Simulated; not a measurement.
# TiN/Be2C/Au: current against voltage, part 4 of 4

Wanted: I(V) for TiN/Be2C/Au. The lower electrode is TiN rock salt(111), the upper one Au fcc(111); the barrier is Be2C fluorite(111) (whole trilayers). In the first transport cell, after relaxation, the nearest pair of electrode and barrier is Ti–Be at 2.49 Å, at a slant, at the lower face and Au–Be at 2.46 Å, along the normal, at the upper one. All share a net of side 3.062 Å, which strains the lower electrode by +1.9 %, the upper one by +4.1 % and the barrier by +0.0 %, against typed lattice constants near PBE's. The first steps treat the bulk electrodes alone.

PBE DFT, plane waves, PAW files (the session's first sound run).

So far. Step 3 (Relaxing the interfaces): The largest force component on a free atom ends at 0.0029 eV/Å. The work functions of the outer faces are 6.41 and 5.18 eV. Step 4 (The voltage sweep): All 5 points reached self-consistency. On every other mesh point the currents change by up to 10 %. The leads' potential repeats within 56 meV, on the large side, so longer leads could move the currents.

## 5. Transmission over a wide range of energy

This step: PBE DFT, plane waves, PAW files; ballistic transmission by layer matching between semi-infinite leads.

System of this step: TiN/Be2C/Au. The cell holds 35 atoms: 8 Ti, 7 N, 8 Be, 4 C and 8 Au. Cell: a = 3.062 Å, b = 3.062 Å, c = 59.726 Å, α = 90.0°, β = 90.0°, γ = 120.0°. Regions: left electrode, 15 atoms (8 Ti and 7 N); barrier, 12 atoms (8 Be and 4 C); right electrode, 8 atoms (8 Au). Vacuum lies along c.

The relaxed core is set between ideal electrode layers (this cell holds 12 atomic planes between the electrodes; where that differs from the relaxed slab, whole periods were copied in or cut out without a new relaxation), which the solver continues as semi-infinite leads. A wide energy window on a coarse mesh (12×12) shows where the Fermi level lies against the barrier's bands; the projected density of states shows how far the metals' states reach in.

Contents of input.yaml:

```yaml
crystal:
  lattice:
    - [3.062, 0.0, 0.0]
    - [-1.531, 2.6517697864, 0.0]
    - [0.0, 0.0, 59.7264043023]
  atoms:
    - { symbol: Ti, position: [0.33333333, 0.66666667, 0.1172010953] }
    - { symbol: "N", position: [0.66666667, 0.33333333, 0.1374642461] }
    - { symbol: Ti, position: [0.0, 0.0, 0.1577273969] }
    - { symbol: "N", position: [0.33333333, 0.66666667, 0.1779905477] }
    - { symbol: Ti, position: [0.66666667, 0.33333333, 0.1982536984] }
    - { symbol: "N", position: [0.0, 0.0, 0.2185168492] }
    - { symbol: Ti, position: [0.33333333, 0.66666667, 0.23878] }
    - { symbol: "N", position: [0.66666667, 0.33333333, 0.2590431508] }
    - { symbol: Ti, position: [0.0, 0.0, 0.2793063016] }
    - { symbol: "N", position: [0.33333333, 0.66666667, 0.2995694524] }
    - { symbol: Ti, position: [0.66666667, 0.33333333, 0.3198326032] }
    - { symbol: "N", position: [0.0, 0.0, 0.340095754] }
    - { symbol: Ti, position: [0.33333333, 0.66666667, 0.3603589048] }
    - { symbol: "N", position: [0.66666667, 0.33333333, 0.3806220556] }
    - { symbol: Ti, position: [0.0, 0.0, 0.397986615] }
    - { symbol: Be, position: [0.33333333, 0.66666667, 0.4272960474] }
    - { symbol: C, position: [0.66666667, 0.33333333, 0.4340428043] }
    - { symbol: Be, position: [0.0, 0.0, 0.446710536] }
    - { symbol: Be, position: [0.66666667, 0.33333333, 0.4688539144] }
    - { symbol: C, position: [0.0, 0.0, 0.4771913072] }
    - { symbol: Be, position: [0.33333333, 0.66666667, 0.4893737843] }
    - { symbol: Be, position: [0.0, 0.0, 0.5119721959] }
    - { symbol: C, position: [0.33333333, 0.66666667, 0.5203095887] }
    - { symbol: Be, position: [0.66666667, 0.33333333, 0.5324920659] }
    - { symbol: Be, position: [0.33333333, 0.66666667, 0.5550904775] }
    - { symbol: C, position: [0.66666667, 0.33333333, 0.5630657802] }
    - { symbol: Be, position: [0.0, 0.0, 0.574580416] }
    - { symbol: Au, position: [0.0, 0.0, 0.6157829348] }
    - { symbol: Au, position: [0.33333333, 0.66666667, 0.6551767217] }
    - { symbol: Au, position: [0.66666667, 0.33333333, 0.6931137522] }
    - { symbol: Au, position: [0.0, 0.0, 0.7310507827] }
    - { symbol: Au, position: [0.33333333, 0.66666667, 0.7689878132] }
    - { symbol: Au, position: [0.66666667, 0.33333333, 0.8069248437] }
    - { symbol: Au, position: [0.0, 0.0, 0.8448618742] }
    - { symbol: Au, position: [0.33333333, 0.66666667, 0.8827989047] }
kpoints:
  mp_grid: { grid: [12, 12, 1] }
scf:
  occupations: { method: fermi_dirac, width: 0.1 }
  max_iter: 150
hamiltonian:
  xc: pbe
output:
  transmission:
    kmesh: [12, 12]
    e_range: [-2.5, 2.5]
    de: 0.1
    leads: [[6, 8], [31, 32]]
  dos: { projected: true, e_range: [-6, 5], de: 0.05 }
  write_potential: true
  write_density: true
  volumetric_format: npy
```

Run with:

```sh
dft run input.yaml --threads 4 --pin off --max-ram 16384MiB --backend cpu --events-out ev --progress --plain --runs-dir out
```

Numbers of over 12 decimals in the logs are rounded to 6 here.

What it wrote:

```text
[...]
Crystal: 35 atoms, lattice volume = 484.962 Å³
Basis set: ecut = 420 eV, 9439 PW (Γ)
Bands: 193, of which v1, the nominal top of the filled ones, is band 158 counted from 1 (157 counted from 0)
Symmetry: 6 space group operations
[...]
k-points: 19 of 144 (time reversal used)
[...]
SCF iter   1: F=—  HF=-129649.760694 eV  |F-HF|=—  |Δ(HF+E_count)|=         —  Δρ=5.91e-3  dr2=1.86e1  ethr=1.77e-3  ⟨swp⟩=8.6  Hψ=17011  notcnv=0  defer=11
[...]
SCF iter  10: F=-129649.646379 eV  HF=-129649.646379 eV  |F-HF|=4.18e-8  |Δ(HF+E_count)|=   4.50e-8  Δρ=1.46e-6  dr2=5.15e-8  ethr=3.17e-11  ⟨swp⟩=2.8  Hψ=6805  notcnv=0
SCF 1 converged in 10 iterations: F = -129649.646379 eV  dr2 = 5.15e-8
[...]
transmission: 97 of 969 steps passed
transmission: 194 of 969 steps passed
[...]
transmission: 969 of 969 steps passed
[...]
SCF converged after 10 iterations
Free energy (F): -129649.646379 eV
[...]
Internal energy: -129649.261258 eV  (E = F + TS)
E sigma→0 (E₀):  -129649.453818 eV
Entropy (-TS):   -0.385121 eV (-11.003 meV/atom)
Fermi energy:    11.459703 eV
[...]
--- Band table (eV; the first three rows and the last of 19) ---
  k-point 0: bands = [... 154 lower, 10.8558, 10.8558, 11.0932, 11.0932, 11.1848, 11.3555, 11.3555, 11.4049, ... 31 higher]
  k-point 1: bands = [... 154 lower, 10.7483, 10.9266, 10.9748, 11.0116, 11.1598, 11.2507, 11.2738, 11.3565, ... 31 higher]
  k-point 2: bands = [... 154 lower, 10.5477, 10.6666, 10.7428, 11.0018, 11.3099, 11.3548, 11.4240, 11.5708, ... 31 higher]
  k-point 18: bands = [... 154 lower, 12.0676, 12.1166, 12.1562, 12.4439, 12.4860, 12.4934, 12.7861, 12.8022, ... 31 higher]
--- Transmission ---
  basis      : 73 plane waves across, 51 finite elements along
  points     : 19, standing for a mesh of 12 x 12
  energies   : 51 from -2.500000 to 2.500000 eV about the Fermi level, 0.100000 eV apart; the leads are filled to 0.000000 eV, and channels, transmission and decay are at 0.000000 eV
  crystal 0  : Ti1N1, at the sites [6, 8], period 2.4205 Å, over 16.94 Å; its Hamiltonian steps by up to 33.5 meV: too much for a lead, lay more layers or, if its atoms are ordered, name the step of that order
    offset         : up to 0.0000 Å between an atom of the period and one for which it stands
    channels       : 1.375000e0 a spin
    conductance    : none, the energies end too early or step too widely for 300 K: set another output.transmission.e_range or a lower de, or, where they end at an eighth of basis.ecutwfc, a higher one
    slowest decay  : 0.3108 /Å at (0.3333, 0.3333)
  crystal 1  : Au1, at the sites [31, 32], period 2.2658 Å, over 15.86 Å; its Hamiltonian steps by up to 24.8 meV
[...]
channels       : 8.611111e-1 a spin
[...]
slowest decay  : 0.2881 /Å at (0.3333, 0.2500)
  junction   : crystal 0 to crystal 1, 16.59 to 44.10 Å
    transmission   : 4.010352e-2 a spin
[...]
```

Run time: 3.1 min. Hardware: 4 threads of Arm Neoverse V1, shared host; peak memory 3.3 GiB.

This run has no spin polarisation although its electron count is odd.

This step gave:

```
free energy                                         : -129649.6464 eV
Fermi energy                                        : 11.46 eV
level to which the leads are filled                 : 0 eV from the Fermi level
transmission at the Fermi level (a spin, zone mean) : 0.04010
channels of the lower lead                          : 1.375
channels of the upper lead                          : 0.8611
potential step in the lower lead                    : 33.5 meV
potential step in the upper lead                    : 24.8 meV
```

One spin. Table of transmission, zone mean by energy, zero at the Fermi level:

energy (eV), transmission, zone mean and a bar:
```
    -2.50     0.0181 #######
    -2.30     0.0078 ##
    -2.00     0.0048 
    -1.80     0.0096 ###
    -1.50     0.0094 ##
    -1.30     0.0200 ########
    -1.10     0.0347 ################
    -0.80     0.0332 ###############
    -0.60     0.0533 ##########################
    -0.40     0.0575 ############################
    -0.30     0.0614 ##############################
    -0.10     0.0486 #######################
     0.00     0.0401 ###################
     0.10     0.0176 #######
     0.20     0.0330 ###############
     0.40     0.0148 #####
     0.60     0.0163 ######
     0.80     0.0232 ##########
     1.10     0.0450 #####################
     1.30     0.0272 ############
     1.40     0.0557 ###########################
     1.50     0.0262 ###########
     1.80     0.0247 ###########
     2.00     0.0273 ############
     2.10     0.0341 ################
     2.30     0.0171 ######
     2.50     0.0143 #####
```

One spin. The open channels, zone mean by energy, zero at the Fermi level:

```csv
energy (eV),lower lead,upper lead
-2.50,0.167,1.83
-2.40,0.167,1.83
-2.20,0.208,2.15
-2.10,0.208,2.31
-2.00,0.278,2.25
-1.80,0.312,1.56
-1.70,0.396,1.25
-1.60,0.396,0.778
-1.40,0.438,0.632
-1.30,0.562,0.632
-1.10,0.729,0.632
-1.00,0.729,0.632
-0.90,0.729,0.632
-0.70,0.938,0.861
-0.60,0.951,0.861
-0.50,1.08,0.861
-0.30,1.21,0.861
-0.20,1.29,0.861
-0.10,1.38,0.861
0.00,1.38,0.861
0.10,1.42,0.861
0.20,1.46,0.854
0.30,1.46,0.854
0.50,1.71,0.938
0.60,1.76,0.938
0.70,1.89,1.02
0.90,1.81,0.938
1.00,1.85,0.938
1.10,1.76,0.938
1.30,2.26,0.917
1.40,2.35,0.917
1.60,2.64,0.917
1.70,2.45,0.958
1.80,2.06,0.958
2.00,2.23,1
2.10,2.15,1
2.20,2.23,1
2.40,0.868,0.979
2.50,0.868,1.06
```

Transmission over k1 and k2. At 0.0000 eV from the Fermi level.

Values, 12 rows by 12 columns:
```
0.008 0.026 0.014 0.004 0.004 0.014 0.026 0.008 0.000 0.000 0.000 0.000
0.000 0.014 0.027 0.022 0.022 0.022 0.027 0.014 0.000 0.000 0.000 0.000
0.003 0.004 0.022 0.076 0.179 0.179 0.076 0.022 0.004 0.003 0.000 0.000
0.000 0.004 0.022 0.179 0.206 0.009 0.206 0.179 0.022 0.004 0.000 0.000
0.008 0.014 0.022 0.179 0.009 0.128 0.128 0.009 0.179 0.022 0.014 0.008
0.008 0.026 0.027 0.076 0.206 0.128 0.030 0.128 0.206 0.076 0.027 0.026
0.008 0.008 0.014 0.022 0.179 0.009 0.128 0.128 0.009 0.179 0.022 0.014
0.000 0.000 0.000 0.004 0.022 0.179 0.206 0.009 0.206 0.179 0.022 0.004
0.003 0.000 0.000 0.003 0.004 0.022 0.076 0.179 0.179 0.076 0.022 0.004
0.000 0.000 0.000 0.000 0.000 0.014 0.027 0.022 0.022 0.022 0.027 0.014
0.008 0.000 0.000 0.000 0.000 0.008 0.026 0.014 0.004 0.004 0.014 0.026
0.008 0.008 0.000 0.003 0.000 0.008 0.008 0.008 0.000 0.003 0.000 0.008
```
Columns: k1 (b1) from -0.5 to 0.417; rows upwards: k2 (b2) from -0.5 to 0.417.

Open channels of the lower lead over k1 and k2. At 0.0000 eV from the Fermi level.

Ten even steps from '0' (0.00) to '9' (3.00):
```
333663333333
333363333303
663366336633
366663666633
333639936333
333369996333
333363993633
333666636666
633663366336
330333336333
333333336633
333633333633
```
Columns: k1 (b1) from -0.5 to 0.417; rows upwards: k2 (b2) from -0.5 to 0.417.

Open channels of the upper lead over k1 and k2. At 0.0000 eV from the Fermi level.

Ten even steps from '0' (0.00) to '9' (1.00):
```
999999990000
999999999000
999999999900
999999999990
999999999999
999999999999
999999999999
909999999999
900999999999
900099999999
900009999999
999999999999
```
Columns: k1 (b1) from -0.5 to 0.417; rows upwards: k2 (b2) from -0.5 to 0.417.

Projected DOS an atom over height of the atomic layer and energy from the Fermi level. Layers: Ti N Ti N Ti N Ti N Ti N Ti N Ti N Ti BeC Be Be C Be Be C Be Be C Be Au Au Au Au Au Au Au Au; projections on atoms miss part of the total, and the computed bands can run out at the top of the range; a column is the mean of 3 neighbouring layers, the last of those left over.

Ten even steps from '_' (0.01 states/eV) to '@' (3.89 states/eV), each cell a mean:
```
::..::..--______________
++--**--++______________
++::==::==______________
--..--::::______________
::..::..::______________
..........______________
::__..__..______________
::__..__..______________
..______________________
..______________________
__________________......
________..______::++**##
________________::****##
________________::++++##
________________--++++**
__..__..________--++++@@
........________--++++##
..::..::..____..--**++==
----::--..______::****==
::==------______::======
..::..::::______::====::
..........______..++++..
```
Columns: height of the atomic layer (Å) from 8.21 to 52.7 (not evenly spaced); rows upwards: energy from the Fermi level (eV) from -6 to 2.65.

At the Fermi level the transmission is 0.040, as a zone mean for one spin on this coarse mesh. At the Fermi level the layers of this cell's barrier hold from 6.7e-4 to 0.10 states an eV and atom. In the worse lead the potential repeats within 34 meV, which the program flags as too much for a lead, so G carries that doubt.

## 6. The same cell, other settings

This step: PBE DFT, plane waves, PAW files; current against voltage, self-consistent between two reservoirs; changed: output.current_voltage.leads = [[0, 2]].

System of this step: TiN/Be2C/Au. The cell holds 39 atoms: 9 Ti, 8 N, 8 Be, 4 C and 10 Au. Its edges and angles: a = 3.062 Å, b = 3.062 Å, c = 66.679 Å, α = 90.0°, β = 90.0°, γ = 120.0°. Regions: left electrode, 17 atoms (9 Ti and 8 N); barrier, 12 atoms (8 Be and 4 C); right electrode, 10 atoms (10 Au). Vacuum lies along c.

The setting was drawn as a possible misstep, on purpose. Where the input is shown as a difference, that is against the step before, not the twin.

Contents of input.yaml:

```yaml
crystal:
  lattice:
    - [3.062, 0.0, 0.0]
    - [-1.531, 2.6517697864, 0.0]
    - [0.0, 0.0, 66.6785794198]
  atoms:
    - { symbol: Ti, position: [0.66666667, 0.33333333, 0.1049812408] }
    - { symbol: "N", position: [0.0, 0.0, 0.1231316745] }
    - { symbol: Ti, position: [0.33333333, 0.66666667, 0.1412821082] }
    - { symbol: "N", position: [0.66666667, 0.33333333, 0.159432542] }
    - { symbol: Ti, position: [0.0, 0.0, 0.1775829757] }
    - { symbol: "N", position: [0.33333333, 0.66666667, 0.1957334094] }
    - { symbol: Ti, position: [0.66666667, 0.33333333, 0.2138838431] }
    - { symbol: "N", position: [0.0, 0.0, 0.2320342769] }
    - { symbol: Ti, position: [0.33333333, 0.66666667, 0.2501847106] }
    - { symbol: "N", position: [0.66666667, 0.33333333, 0.2683351443] }
    - { symbol: Ti, position: [0.0, 0.0, 0.2864855781] }
    - { symbol: "N", position: [0.33333333, 0.66666667, 0.3046360118] }
    - { symbol: Ti, position: [0.66666667, 0.33333333, 0.3227864455] }
    - { symbol: "N", position: [0.0, 0.0, 0.3409368793] }
    - { symbol: Ti, position: [0.33333333, 0.66666667, 0.359087313] }
    - { symbol: "N", position: [0.66666667, 0.33333333, 0.3772377467] }
    - { symbol: Ti, position: [0.0, 0.0, 0.3927918078] }
    - { symbol: Be, position: [0.33333333, 0.66666667, 0.4190453216] }
    - { symbol: C, position: [0.66666667, 0.33333333, 0.4250886346] }
    - { symbol: Be, position: [0.0, 0.0, 0.4364355781] }
    - { symbol: Be, position: [0.66666667, 0.33333333, 0.4562701993] }
    - { symbol: C, position: [0.0, 0.0, 0.4637383022] }
    - { symbol: Be, position: [0.33333333, 0.66666667, 0.4746505856] }
    - { symbol: Be, position: [0.0, 0.0, 0.4948927966] }
    - { symbol: C, position: [0.33333333, 0.66666667, 0.5023608995] }
    - { symbol: Be, position: [0.66666667, 0.33333333, 0.5132731829] }
    - { symbol: Be, position: [0.33333333, 0.66666667, 0.5335153938] }
    - { symbol: C, position: [0.66666667, 0.33333333, 0.5406591596] }
    - { symbol: Be, position: [0.0, 0.0, 0.5509732334] }
    - { symbol: Au, position: [0.0, 0.0, 0.587879813] }
    - { symbol: Au, position: [0.33333333, 0.66666667, 0.6231662463] }
    - { symbol: Au, position: [0.66666667, 0.33333333, 0.6571478104] }
    - { symbol: Au, position: [0.0, 0.0, 0.6911293745] }
    - { symbol: Au, position: [0.33333333, 0.66666667, 0.7251109386] }
    - { symbol: Au, position: [0.66666667, 0.33333333, 0.7590925028] }
    - { symbol: Au, position: [0.0, 0.0, 0.7930740669] }
    - { symbol: Au, position: [0.33333333, 0.66666667, 0.827055631] }
    - { symbol: Au, position: [0.66666667, 0.33333333, 0.8610371951] }
    - { symbol: Au, position: [0.0, 0.0, 0.8950187592] }
kpoints:
  mp_grid: { grid: [12, 12, 1] }
scf:
  occupations: { method: fermi_dirac, width: 0.1 }
  max_iter: 150
hamiltonian:
  xc: pbe
output:
  current_voltage:
    bias: [0.2, 0.3, -0.2, -0.3]
    kmesh: [24, 24]
    leads: [[0, 2]]
    electrode_ends: [16, 29]
  write_potential: true
  write_density: true
  volumetric_format: npy
```

What it wrote:

```text
Error: YAML parse error: error: line 57 column 5: invalid length 1, expected an array of length 2
  --> <input>:57:5
   |
55 |     bias: [0.2, 0.3, -0.2, -0.3]
56 |     kmesh: [24, 24]
57 |     leads: [[0, 2]]
   |     ^ invalid length 1, expected an array of length 2
58 |     electrode_ends: [16, 29]
59 |   write_potential: true
   |
```

Wall time 0.03 s (4 threads); peak memory 0.021 GiB.

The input was rejected at the start.

The program's message: “Error: YAML parse error: error: line 57 column 5: invalid length 1, expected an array of length 2”

The change that led to it: output.current_voltage.leads = [[0, 2]].

## 7. Summary of results

```json
{
  "conductance at zero bias": "3.4e13 S/m²",
  "current density at -0.3 V": "-8.0e12 A/m²",
  "current density at -0.2 V": "-5.6e12 A/m²",
  "current density at +0.2 V": "7.9e12 A/m²",
  "current density at +0.3 V": "1.2e13 A/m²"
}
```

In words: At 0.3 V the junction carries 1.2e13 A/m². Against the linear law (zero-bias conductance times bias) the currents are 0.79 (-0.3 V), 0.83 (-0.2 V), 1.2 (+0.2 V) and 1.2 (+0.3 V) times as large. A transmission of 0.040 across 13 Å is too high for tunnelling deep in a gap, so the spacer works as a low barrier at best. The forward current is 1.4 times the reverse one at ±0.2 V and 1.5 times the reverse one at ±0.3 V. On every other mesh point the current differs by up to 9.6 %, and the leads' misfit reaches 56 meV; ratios near 1 within such errors aren't resolved. Between 96 and 97 % of the bias drops across the junction. No spin-orbit coupling, phonons, disorder or image charges enter; the interfaces are ordered, one cell wide and lattice-matched by strain. Semilocal gaps are too small, which can bring a band edge of the barrier nearer to the Fermi level than it is.

[Logs are printed without paths, hosts, clocks, repeated set-up lines and the standing remarks that a program may print on its own settings, such as how far it seeks lower states.]

[Hosts, paths, dates, database ids (printed as entryN), source tags and the programs' standing remarks are cut or masked in the printed files.]
